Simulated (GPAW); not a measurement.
# Calculated records

## Mo2C(OH)2 MXene monolayer: work function by functional and basis

The cell holds 7 atoms: 2 H, 2 O, 2 Mo and 1 C. Its edges and angles: a = 3.253 Å, b = 3.253 Å, c = 20.500 Å, α = 90.0°, β = 90.0°, γ = 120.0°. Vacuum lies along c.

| Quantity | Value |
| --- | --- |
| method | GPAW, PAW setups; slab in vacuum (and 2 further levels or steps) |
| program | GPAW 26.7.0 |
| settings of one run | mode pw, cutoff 500 eV, PBE, k mesh (12, 12), fermi-dirac smearing, smearing width 0.05 eV, nbands 160, dipole on, probe 4.8 Å, vac 7 Å |
| cost | 10 runs, 29 min in all on 1 thread of Intel Xeon 6975P-C (Granite Rapids), shared host (the runs of this entry) |
| notes | This run has no spin polarisation, although Mo can carry a moment. The layer’s cell and atoms come from the relaxation; spin-orbit coupling and temperature are left out. |
| work function, both faces | 1.90 eV |
| dipole along the normal | -1.4e-4 e Å |

With plane waves and PBE the work function is 1.90 eV on the upper face and 1.90 eV on the lower. Over the sound runs of the table the upper face's work function spans 1.167 (lcao) to 2.843 eV (vdW-DF2).

[Hosts, paths, dates, database ids (printed as entryN), source tags and the programs' standing remarks are cut or masked in the printed files.]
